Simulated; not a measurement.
# What other settings do to the phonons of Na2Zr (built on the sites of a database entry of ZrAg2)

Aim: a phonon run on Na2Zr (built on the sites of a database entry of ZrAg2) at the usual settings, then tests of other inputs against it.

Main program and level: unnamed code; DFT PBEsol, scalar-relativistic, plane waves, PAW.

The structure was built from a prototype and need not be the compound's stable phase.

### 1. The structure

It takes space group I4/mmm (No. 139, tetragonal). The conventional cell has a = 2.963 Å, b = 2.963 Å, c = 18.359 Å, α = 90.00°, β = 90.00°, γ = 90.00°. Nearest to Zr lie 4 Zr at 2.96 Å. Nearest to Na lie 4 Na at 2.96 Å. Farther neighbours are not listed.

### 2. Zone-centre response

The cell comes from relaxations at this level that are not shown. The zone centre is the only wavevector solved here; it holds the modes that light can see, as far as symmetry allows. No field response is asked, since the mesh shows no gap.

input.yaml reads:

```yaml
crystal:
  lattice:
    - [-1.4817379633, 1.4817379633, 9.1796179555]
    - [1.4817379633, -1.4817379633, 9.1796179555]
    - [1.4817379633, 1.4817379633, -9.1796179555]
  atoms:
    - { symbol: Zr, position: [0.0, 0.0, 0.0] }
    - { symbol: Na, position: [0.6584049466, 0.6584049466, 0.0] }
    - { symbol: Na, position: [0.3415950534, 0.3415950534, 0.0] }
kpoints:
  mp_grid: { grid: [16, 16, 16] }
hamiltonian:
  xc: pbesol
scf:
  occupations: { method: methfessel_paxton, width: 0.15 }
output:
  eigenvalues: true
phonons:
  method: dfpt
```

On the command line:

```console
dft run input.yaml --threads 8 --pin off --max-ram 14336MiB --backend cpu --events-out ev --progress --plain --runs-dir out
```

Numbers of over 12 decimals in the logs are rounded to 6 here.

Output:

```text
zone centre: on kpoints.mp_grid the ground state, and the responses unless they are solved on pairs of k-points, stand on 621 of the mesh's 4096 k-points, reduced under 4 symmetry operations, with k and −k counted as one. Each operation leaves every solved displacement unchanged or reverses it
Engine: dft, aarch64-unknown-linux-gnu
Pseudopotentials: kind: paw
Pseudopotential: Zr, paw, valence charge 12, recommended cutoff 420 eV (normal), Zr.paw
Pseudopotential: Na, paw, valence charge 9, recommended cutoff 420 eV (normal), Na.paw
Functional definition: PBEsol
  exchange = pbesol_x
  correlation = pbesol_c
Crystal: 3 atoms, lattice volume = 80.617 Å³
Basis set: ecut = 420 eV, 1531 PW (Γ), exchange–correlation on 128×128×128 points (8 copies of the dense FFT grid, shifted against one another)
Bands: 19, of which v1, the nominal top of the filled ones, is band 15 counted from 1 (14 counted from 0)
Symmetry: 16 space group operations
k-points: 621 of 4096 (irreducible under 4 space group operations, time reversal used)
Non-local potential: Zr, projectors of the file, l = 0: 3, l = 1: 2, l = 2: 2, l = 3: 2
Non-local potential: Na, projectors of the file, l = 0: 3, l = 1: 2, l = 2: 1
PAW form: soft (Blöchl's): semilocal exchange-correlation on the pseudo side does not see the compensation charge
PAW frozen core: Zr, regenerated for the run's functional, and the local potential with it (the file was generated under x = pbe(κ = 0.804, μ = 0.219515), c = pbe(β = 0.066725))
PAW frozen core: Na, regenerated for the run's functional, and the local potential with it (the file was generated under x = pbe(κ = 0.804, μ = 0.219515), c = pbe(β = 0.066725))
PAW one-centre angular grid: Zr, 590 points (default); XC on 64 Gauss nodes
PAW one-centre angular grid: Na, 110 points (default); XC on 64 Gauss nodes
Initial density: superposition of atomic densities (neutral atoms: chi_scale 0, normalization atom), corrected by the library's trained network
Initial wavefunctions: pseudopotential atomic-orbital guess
Functional: x = pbesol(κ = 0.804, μ = 0.123457), c = pbesol(β = 0.046)
SCF iter   1: F=—  HF=-7078.976895 eV  |F-HF|=—  |Δ(HF+E_count)|=         —  Δρ=4.94e-3  dr2=1.67e-1  ethr=1.77e-3  ⟨swp⟩=4.6  Hψ=45913  notcnv=0
preconditioner: auto → Kerker (q_TF=auto, 2.314 Å⁻¹)  [metal: Δε(μ)=0.003 eV  Ē_g=3.115 eV  σ=0.150 eV  W_gap=0.02  n_scr=14 (ndim 8)  ℏωp=10.1 eV  f_vac=0.000  D(μ)=3.87/eV (n_scr^D=32)]
SCF iter   2: F=—  HF=-7078.965708 eV  |F-HF|=—  |Δ(HF+E_count)|=   1.12e-2  S|Δr|=    0.00e0  Δρ=2.40e-3  dr2=3.17e-2  ethr=5.56e-4  ⟨swp⟩=1.0  Hψ=16767  notcnv=0
SCF iter   3: F=—  HF=-7078.962832 eV  |F-HF|=—  |Δ(HF+E_count)|=   2.88e-3  S|Δr|=    0.00e0  Δρ=8.56e-4  dr2=2.77e-3  ethr=1.06e-4  ⟨swp⟩=1.0  Hψ=11801  notcnv=0
SCF iter   4: F=—  HF=-7078.962426 eV  |F-HF|=—  |Δ(HF+E_count)|=   4.05e-4  S|Δr|=    0.00e0  Δρ=1.84e-4  dr2=3.91e-5  ethr=9.23e-6  ⟨swp⟩=2.0  Hψ=12837  notcnv=0
SCF iter   5: F=—  HF=-7078.962424 eV  |F-HF|=—  |Δ(HF+E_count)|=   2.34e-6  S|Δr|=    0.00e0  Δρ=6.78e-5  dr2=6.25e-6  ethr=1.30e-7  ⟨swp⟩=2.6  Hψ=19076  notcnv=0
SCF iter   6: F=—  HF=-7078.962423 eV  |F-HF|=—  |Δ(HF+E_count)|=   4.54e-7  S|Δr|=    0.00e0  Δρ=2.40e-5  dr2=9.91e-7  ethr=2.08e-8  ⟨swp⟩=2.0  Hψ=15599  notcnv=0
SCF iter   7: F=—  HF=-7078.962448 eV  |F-HF|=—  |Δ(HF+E_count)|=   2.45e-5  S|Δr|=    0.00e0  Δρ=7.38e-6  dr2=1.42e-7  ethr=3.30e-9  ⟨swp⟩=2.0  Hψ=21155  notcnv=0
SCF iter   8: F=—  HF=-7078.962448 eV  |F-HF|=—  |Δ(HF+E_count)|=   2.19e-8  S|Δr|=    0.00e0  Δρ=1.84e-6  dr2=7.30e-9  ethr=4.73e-10  ⟨swp⟩=1.8  Hψ=12992  notcnv=0
SCF iter   9: F=—  HF=-7078.962448 eV  |F-HF|=—  |Δ(HF+E_count)|=   1.38e-9  S|Δr|=    0.00e0  Δρ=5.36e-7  dr2=6.85e-10  ethr=2.43e-11  ⟨swp⟩=2.0  Hψ=13667  notcnv=0
SCF iter  10: F=—  HF=-7078.962448 eV  |F-HF|=—  |Δ(HF+E_count)|=  6.55e-11  S|Δr|=    0.00e0  Δρ=1.40e-7  dr2=2.32e-11  ethr=2.28e-12  ⟨swp⟩=1.1  Hψ=11887  notcnv=0
SCF iter  11: F=-7078.962448 eV  HF=-7078.962448 eV  |F-HF|=0.00e0  |Δ(HF+E_count)|=  9.09e-13  S|Δr|=    0.00e0  Δρ=3.49e-8  dr2=1.75e-12  ethr=1.00e-12  ⟨swp⟩=5.0  Hψ=45190  notcnv=0
the search or the solves at the SCF's close seem to have found levels that the self-consistency loop had missed (the run counts 2). By its estimate they hold under 1e-12 electrons; where the run keeps them, the occupations were computed again with them
SCF 1 converged in 11 iterations: F = -7078.962448 eV  dr2 = 1.75e-12
  greatest PAW one-centre occupation: 0.999 electrons in one spin orbital (limit 2), on the Na atom at site 2 (counted from 0), in its partial waves of l = 0
DFPT response loops at Γ: preconditioner auto → Kerker (q_TF=auto, 2.314 Å⁻¹) (partly filled bands, converged f_vac=0.000); β = 1.00, the filter's whole step (`scf.mixing.beta` (0.50) is not read by the response loops under this deck's `scf.mixing.preconditioner`; to damp them name `kerker` or `kerker_dos`, under which they read `scf.mixing.beta`, and type it under 1.00, their step now; both keys bind the ground state too); Broyden in place of MSR1
SCF converged after 11 iterations
Stability not checked: this state was not tested for a lower state beside it, because cold or Methfessel-Paxton smearing, or corrected tetrahedra, fill the levels in a way that the test cannot read (fill_not_monotonic; see scf.lower_state_search)
Free energy (F): -7078.962448 eV
Harris-Foulkes:  -7078.962448 eV  (|F-HF|=0.00e0)
Internal energy: -7078.960650 eV  (E = F + TS)
E sigma→0 (E₀):  -7078.961998 eV
Entropy (-TS):   -0.001798 eV (-0.599 meV/atom)
Fermi energy:    5.949565 eV
--- Per-component energies (eV) ---
  E_band       = -590.969552
  E_kinetic    = 572.704140
  E_local      = -3586.225305  (includes V_loc(G=0)·N_el)
  E_nonlocal   = 315.902047
  E_hartree    = 1276.722178
  E_xc         = -235.098843
  E_vxc        = -286.864331  (∫ρ·V_xc dr)
  E_paw        = -3407.330905  (= ΣΔE_a)
  E_vpaw       = -159.930461  (= ΣTr[D̂ρ^β])
  E_aug_tail   = -0.000027  (compensation charges beyond the density's cutoff)
  E_ewald      = -2015.909043
  E_core_change = 0.275108  (= ΣΔE_core)
  E_smearing   = -0.001798  (= −TS)
  E_closure    = 0.000000  (closes the sum)
  Σ components = -7078.962448   (vs F -7078.962448, Δ=0.00e0)
--- Band table (eV; the first three rows and the last of 621) ---
  k-point 0: bands = [... 11 lower, -18.4614, 1.5020, 3.2910, 3.8507, 4.6395, 5.5086, 9.0549, 9.4277]
  k-point 1: bands = [... 11 lower, -18.4608, 1.6781, 3.4563, 3.9391, 4.7993, 5.6152, 8.5670, 9.2272]
  k-point 2: bands = [... 11 lower, -18.4573, 2.1804, 3.9419, 4.1858, 5.2694, 5.9275, 8.1266, 8.7082]
  k-point 620: bands = [... 11 lower, -18.4615, 1.6606, 2.6484, 4.3712, 4.6394, 5.8396, 8.1728, 9.4278]
--- Phonons (Γ-DFPT): 4 representative perturbations + reference, on 621 of 4096 k-points (Σ response iterations 12) ---
  k mesh reduced under 4 symmetry operations, with k and −k counted as one. Each operation leaves every solved displacement unchanged or reverses it
  ASR residual: 1.189e-5 → 0.000e0 eV/Å²; symmetrization residual: 1.876e-6 eV/Å²
  ASR residual per site (eV/Å²): 1.19e-5 5.36e-6 5.36e-6
  Γ frequencies (cm⁻¹): 0.00 0.00 0.00 65.69 65.69 71.51 71.51 137.73 144.65
  non-analytic LO–TO correction: not included (Born effective charges unavailable; polar crystals: no LO–TO splitting at Γ)
```

Run time: 2.9 min. Hardware: 8 threads of Arm Neoverse V2, shared host; peak memory 3.2 GiB.

Numbers from this step:

| Quantity | Value |
| --- | --- |
| volume per atom | 26.87 Å³ |
| gap on the k-mesh | 0 eV |
| sum-rule residual before enforcement | 1.19e-5 eV/Å² |
| point group | 4/mmm |
| highest optical mode at the zone centre (no LO-TO term) | 144.7 cm⁻¹ |
| lowest optical zone-centre mode | 65.69 cm⁻¹ |

Patterns of degenerate modes are one choice out of their space. The modes at Γ (shares of kinetic energy by element, %):

```tsv
mode	frequency (cm⁻¹)	symmetry	Zr %	Na %
1	0.0	acoustic	66	34
2	0.0	acoustic	66	34
3	0.0	acoustic	66	34
4	65.7	Eg	0	100
5	65.7	Eg	0	100
6	71.5	Eu	34	66
7	71.5	Eu	34	66
8	137.7	A1g	0	100
9	144.7	A2u	34	66
```

Displacements in mode 4 (65.7 cm⁻¹), the largest set to 1:
```
Zr1  0.00  0.00  0.00
Na2  1.00 -0.20  0.00
Na3 -1.00  0.20  0.00
```

Displacements in mode 6 (71.5 cm⁻¹), the largest set to 1:
```
Zr1  0.00  0.50  0.00
Na2  0.00 -1.00  0.00
Na3  0.00 -1.00  0.00
```

Before it was imposed, the acoustic sum rule was missed by 1.2e-5 eV/Å². Small misses are needed for a sound result but don't prove that mesh and cutoff are converged. The lowest optical mode is real, 65.7 cm⁻¹.

### 3. Test: a smaller cell

The change under test: a smaller cell. A smaller cell should stiffen most modes. Against the base run the input also has a 2×2×2 q mesh and a cap on SCF iterations.

input.yaml reads:

```yaml
crystal:
  lattice:
    - [-1.4076510652, 1.4076510652, 8.7206370578]
    - [1.4076510652, -1.4076510652, 8.7206370578]
    - [1.4076510652, 1.4076510652, -8.7206370578]
  atoms:
    - { symbol: Zr, position: [0.0, 0.0, 0.0] }
    - { symbol: Na, position: [0.6584049466, 0.6584049466, 0.0] }
    - { symbol: Na, position: [0.3415950534, 0.3415950534, 0.0] }
kpoints:
  mp_grid: { grid: [16, 16, 16] }
hamiltonian:
  xc: pbesol
scf:
  occupations: { method: methfessel_paxton, width: 0.15 }
  max_iter: 80
output:
  eigenvalues: true
phonons:
  method: dfpt
  qmesh: [2, 2, 2]
  temperatures: { t_max: 1000, t_step: 50 }
  qpath:
    path:
      - [[0.0, 0.0, 0.0], [0.0, 0.0, 0.5], [0.25, 0.25, 0.25], [0.0, 0.5, 0.0], [0.0, 0.0, 0.0], [0.5, 0.5, -0.5], [0.25651379, 0.74348621, -0.25651379]]
      - [[-0.25651379, 0.25651379, 0.25651379], [0.0, 0.0, 0.0]]
      - [[0.0, 0.0, 0.5], [-0.01302758, 0.01302758, 0.5]]
      - [[0.5, 0.5, -0.01302758], [0.5, 0.5, -0.5]]
    npoints: 10
```

Output:

```text
Warning: phonons: the dynamical matrix that this run interpolates holds no multipole term above the dipole-dipole one, and a site of this crystal is no centre of inversion, so its interpolated transverse optical and acoustic branches and sound speeds can stay off near Gamma, and the density of states and the thermodynamics with them. What a run solves at a wave vector of phonons.qpoints, Gamma apart, where the deck admits one, is free of this, and under fd what a larger phonons.supercell samples
[... 7 set-up lines as in the run before ...]
Crystal: 3 atoms, lattice volume = 69.119 Å³
Basis set: ecut = 420 eV, 1353 PW (Γ), exchange–correlation on 120×120×120 points (8 copies of the dense FFT grid, shifted against one another)
Bands: 19, of which v1, the nominal top of the filled ones, is band 15 counted from 1 (14 counted from 0)
[... 1 set-up line as in the run before ...]
k-points: 349 of 4096
[... 10 set-up lines as in the run before ...]
SCF iter   1: F=—  HF=-7078.798936 eV  |F-HF|=—  |Δ(HF+E_count)|=         —  Δρ=6.94e-3  dr2=2.41e-1  ethr=1.77e-3  ⟨swp⟩=4.8  Hψ=25924  notcnv=0
preconditioner: auto → Kerker (q_TF=auto, 2.374 Å⁻¹)  [metal: Δε(μ)=0.007 eV  Ē_g=3.531 eV  σ=0.150 eV  W_gap=0.04  n_scr=14 (ndim 8)  ℏωp=10.9 eV  f_vac=0.000  D(μ)=3.33/eV (n_scr^D=32)]
SCF iter   2: F=—  HF=-7078.780573 eV  |F-HF|=—  |Δ(HF+E_count)|=   1.84e-2  S|Δr|=    0.00e0  Δρ=3.76e-3  dr2=5.74e-2  ethr=8.04e-4  ⟨swp⟩=1.0  Hψ=9423  notcnv=0
SCF iter   3: F=—  HF=-7078.773497 eV  |F-HF|=—  |Δ(HF+E_count)|=   7.08e-3  S|Δr|=    0.00e0  Δρ=1.19e-3  dr2=3.88e-3  ethr=1.91e-4  ⟨swp⟩=1.0  Hψ=6644  notcnv=0
SCF iter   4: F=—  HF=-7078.772784 eV  |F-HF|=—  |Δ(HF+E_count)|=   7.13e-4  S|Δr|=    0.00e0  Δρ=3.35e-4  dr2=7.68e-5  ethr=1.29e-5  ⟨swp⟩=2.0  Hψ=7576  notcnv=0
SCF iter   5: F=—  HF=-7078.772770 eV  |F-HF|=—  |Δ(HF+E_count)|=   1.43e-5  S|Δr|=    0.00e0  Δρ=1.27e-4  dr2=1.85e-5  ethr=2.56e-7  ⟨swp⟩=2.1  Hψ=11177  notcnv=0
SCF iter   6: F=—  HF=-7078.772765 eV  |F-HF|=—  |Δ(HF+E_count)|=   4.08e-6  S|Δr|=    0.00e0  Δρ=3.41e-5  dr2=2.12e-6  ethr=6.18e-8  ⟨swp⟩=2.1  Hψ=11038  notcnv=0
SCF iter   7: F=—  HF=-7078.772786 eV  |F-HF|=—  |Δ(HF+E_count)|=   2.10e-5  S|Δr|=    0.00e0  Δρ=1.03e-5  dr2=2.46e-7  ethr=7.06e-9  ⟨swp⟩=1.0  Hψ=6645  notcnv=0
SCF iter   8: F=—  HF=-7078.772786 eV  |F-HF|=—  |Δ(HF+E_count)|=   3.56e-8  S|Δr|=    0.00e0  Δρ=2.57e-6  dr2=1.07e-8  ethr=8.21e-10  ⟨swp⟩=1.7  Hψ=7065  notcnv=0
SCF iter   9: F=—  HF=-7078.772786 eV  |F-HF|=—  |Δ(HF+E_count)|=   1.90e-9  S|Δr|=    0.00e0  Δρ=6.86e-7  dr2=9.89e-10  ethr=3.57e-11  ⟨swp⟩=2.0  Hψ=7789  notcnv=0
SCF iter  10: F=—  HF=-7078.772786 eV  |F-HF|=—  |Δ(HF+E_count)|=  5.64e-11  S|Δr|=    0.00e0  Δρ=1.75e-7  dr2=2.84e-11  ethr=3.30e-12  ⟨swp⟩=1.2  Hψ=6703  notcnv=0
SCF iter  11: F=-7078.772786 eV  HF=-7078.772786 eV  |F-HF|=2.73e-12  |Δ(HF+E_count)|=  2.73e-12  S|Δr|=    0.00e0  Δρ=3.86e-8  dr2=1.19e-12  ethr=1.00e-12  ⟨swp⟩=5.0  Hψ=28336  notcnv=0
the search or the solves at the SCF's close seem to have found levels that the self-consistency loop had missed (the run counts 2). By its estimate they hold under 1e-12 electrons; where the run keeps them, the occupations were computed again with them
SCF 1 converged in 11 iterations: F = -7078.772786 eV  dr2 = 1.19e-12
[...]
eigensolver tolerance schedule: the retry pair's looser diagonalisation over-reported the residual by 131671.83 of it (diagonalisation noise at 0.77 of the residual, at the tolerance the schedule requests for it); recorded, not acted on — ethr = c·dr2/N_el stays at c = 1.0e-1
[...]
SCF 2 converged in 2 iterations: F = -7078.772786 eV  dr2 = 7.47e-12
phonons: the bands overlap, so this run is a metal and interpolates without the dipole-dipole term. If the crystal is really an insulator or semiconductor, its LO-TO splitting is missing
NSCF: frozen V_eff on 349 k-points
NSCF: frozen V_eff on 621 k-points
DFPT response loops at q = (0, 0, 0) (fractional): preconditioner auto → Kerker (q_TF=auto, 2.374 Å⁻¹) (partly filled bands, converged f_vac=0.000); β = 1.00, the filter's whole step (`scf.mixing.beta` (0.50) is not read by the response loops under this deck's `scf.mixing.preconditioner`; to damp them name `kerker` or `kerker_dos`, under which they read `scf.mixing.beta`, and type it under 1.00, their step now; both keys bind the ground state too); Broyden in place of MSR1
NSCF: frozen V_eff on 2196 k-points
DFPT response loops at q = (0, 0, -0.5) (fractional): mixed as the last ones told, above
NSCF: frozen V_eff on 2196 k-points
DFPT response loops at q = (0, -0.5, 0) (fractional): mixed as the last ones told, above
```

Run time: 5 min. Hardware: 8 threads; peak memory 4 GiB.

The run was cut off at the time limit after its SCF cycle had converged; no result of it is taken.

The program's message: “Warning: rende”

The fault put into the input: a cell 5 % too short on each side.

### 4. Test: listed wavevectors

The change under test: listed wavevectors. Wavevectors can be solved one by one, with no interpolation.

input.yaml reads:

```yaml
crystal:
  lattice:
    - [-1.4817379633, 1.4817379633, 9.1796179555]
    - [1.4817379633, -1.4817379633, 9.1796179555]
    - [1.4817379633, 1.4817379633, -9.1796179555]
  atoms:
    - { symbol: Zr, position: [0.0, 0.0, 0.0] }
    - { symbol: Na, position: [0.6584049466, 0.6584049466, 0.0] }
    - { symbol: Na, position: [0.3415950534, 0.3415950534, 0.0] }
kpoints:
  mp_grid: { grid: [16, 16, 16] }
hamiltonian:
  xc: pbesol
scf:
  occupations: { method: methfessel_paxton, width: 0.15 }
output:
  eigenvalues: true
phonons:
  method: dfpt
  qpoints: [[0.5, 0, 0], [0.5, 0.5, 0], [0.25, 0, 0]]
```

Output:

```text
[... 7 set-up lines as in the run before ...]
Crystal: 3 atoms, lattice volume = 80.617 Å³
Basis set: ecut = 420 eV, 1531 PW (Γ), exchange–correlation on 128×128×128 points (8 copies of the dense FFT grid, shifted against one another)
Bands: 19, of which v1, the nominal top of the filled ones, is band 15 counted from 1 (14 counted from 0)
[... 1 set-up line as in the run before ...]
k-points: 349 of 4096
[... 10 set-up lines as in the run before ...]
SCF iter   1: F=—  HF=-7078.976893 eV  |F-HF|=—  |Δ(HF+E_count)|=         —  Δρ=4.94e-3  dr2=1.67e-1  ethr=1.77e-3  ⟨swp⟩=4.6  Hψ=25851  notcnv=0
preconditioner: auto → Kerker (q_TF=auto, 2.314 Å⁻¹)  [metal: Δε(μ)=0.003 eV  Ē_g=3.115 eV  σ=0.150 eV  W_gap=0.02  n_scr=14 (ndim 8)  ℏωp=10.1 eV  f_vac=0.000  D(μ)=3.87/eV (n_scr^D=32)]
SCF iter   2: F=—  HF=-7078.965709 eV  |F-HF|=—  |Δ(HF+E_count)|=   1.12e-2  S|Δr|=    0.00e0  Δρ=2.40e-3  dr2=3.17e-2  ethr=5.56e-4  ⟨swp⟩=1.0  Hψ=9423  notcnv=0
SCF iter   3: F=—  HF=-7078.962832 eV  |F-HF|=—  |Δ(HF+E_count)|=   2.88e-3  S|Δr|=    0.00e0  Δρ=8.56e-4  dr2=2.77e-3  ethr=1.06e-4  ⟨swp⟩=1.0  Hψ=6633  notcnv=0
SCF iter   4: F=—  HF=-7078.962426 eV  |F-HF|=—  |Δ(HF+E_count)|=   4.06e-4  S|Δr|=    0.00e0  Δρ=1.84e-4  dr2=3.91e-5  ethr=9.23e-6  ⟨swp⟩=1.9  Hψ=7218  notcnv=0
SCF iter   5: F=—  HF=-7078.962424 eV  |F-HF|=—  |Δ(HF+E_count)|=   1.86e-6  S|Δr|=    0.00e0  Δρ=6.80e-5  dr2=6.28e-6  ethr=1.30e-7  ⟨swp⟩=2.6  Hψ=10764  notcnv=0
SCF iter   6: F=—  HF=-7078.962425 eV  |F-HF|=—  |Δ(HF+E_count)|=   2.37e-7  S|Δr|=    0.00e0  Δρ=2.40e-5  dr2=9.94e-7  ethr=2.09e-8  ⟨swp⟩=2.0  Hψ=8763  notcnv=0
SCF iter   7: F=—  HF=-7078.962448 eV  |F-HF|=—  |Δ(HF+E_count)|=   2.32e-5  S|Δr|=    0.00e0  Δρ=7.39e-6  dr2=1.42e-7  ethr=3.31e-9  ⟨swp⟩=2.0  Hψ=11903  notcnv=0
SCF iter   8: F=—  HF=-7078.962448 eV  |F-HF|=—  |Δ(HF+E_count)|=   2.20e-8  S|Δr|=    0.00e0  Δρ=1.84e-6  dr2=7.32e-9  ethr=4.75e-10  ⟨swp⟩=1.8  Hψ=7235  notcnv=0
SCF iter   9: F=—  HF=-7078.962448 eV  |F-HF|=—  |Δ(HF+E_count)|=   1.37e-9  S|Δr|=    0.00e0  Δρ=5.36e-7  dr2=6.84e-10  ethr=2.44e-11  ⟨swp⟩=2.0  Hψ=7688  notcnv=0
SCF iter  10: F=—  HF=-7078.962448 eV  |F-HF|=—  |Δ(HF+E_count)|=  8.00e-11  S|Δr|=    0.00e0  Δρ=1.41e-7  dr2=2.33e-11  ethr=2.28e-12  ⟨swp⟩=1.1  Hψ=6681  notcnv=0
SCF iter  11: F=-7078.962448 eV  HF=-7078.962448 eV  |F-HF|=9.09e-13  |Δ(HF+E_count)|=  9.09e-13  S|Δr|=    0.00e0  Δρ=3.50e-8  dr2=1.81e-12  ethr=1.00e-12  ⟨swp⟩=5.0  Hψ=25433  notcnv=0
the search or the solves at the SCF's close seem to have found levels that the self-consistency loop had missed (the run counts 1). By its estimate they hold under 1e-12 electrons; where the run keeps them, the occupations were computed again with them
SCF 1 converged in 11 iterations: F = -7078.962448 eV  dr2 = 1.81e-12
[...]
NSCF: frozen V_eff on 349 k-points
NSCF: frozen V_eff on 621 k-points
DFPT response loops at q = (0, 0, 0) (fractional): preconditioner auto → Kerker (q_TF=auto, 2.314 Å⁻¹) (partly filled bands, converged f_vac=0.000); β = 1.00, the filter's whole step (`scf.mixing.beta` (0.50) is not read by the response loops under this deck's `scf.mixing.preconditioner`; to damp them name `kerker` or `kerker_dos`, under which they read `scf.mixing.beta`, and type it under 1.00, their step now; both keys bind the ground state too); Broyden in place of MSR1
NSCF: frozen V_eff on 2196 k-points
DFPT response loops at q = (0.5, 0, 0) (fractional): mixed as the last ones told, above
```

It took 4.7 min on 8 threads; peak memory 4.6 GiB.

The run was cut off at the time limit after its SCF cycle had converged; no result of it is taken.

The program's message: “Warning: RAYON”

### 5. Outcome

| Quantity | Value |
| --- | --- |
| highest optical mode at the zone centre (no LO-TO term), base | 145 cm⁻¹ |
| lowest optical zone-centre mode, base | 65.7 cm⁻¹ |

**Reading.** With a smaller cell the run was stopped at its time limit after 297 s, which says nothing on the setting. With listed wavevectors the run was stopped at its time limit after 283 s, which says nothing on the setting. With no gap, or one that is small against the smearing, the frequencies hang on the k mesh and the smearing, most of all near Kohn anomalies. The starting cell was built on a prototype and not taken from a measurement, so the phase need not exist. These are harmonic frequencies at zero temperature: anharmonic shifts, linewidths and thermal expansion are left out.

[Logs are printed without paths, hosts, clocks, repeated set-up lines and the standing remarks that a program may print on its own settings, such as how far it seeks lower states.]

[Hosts, paths, dates, database ids (printed as entryN), source tags and the programs' standing remarks are cut or masked in the printed files.]
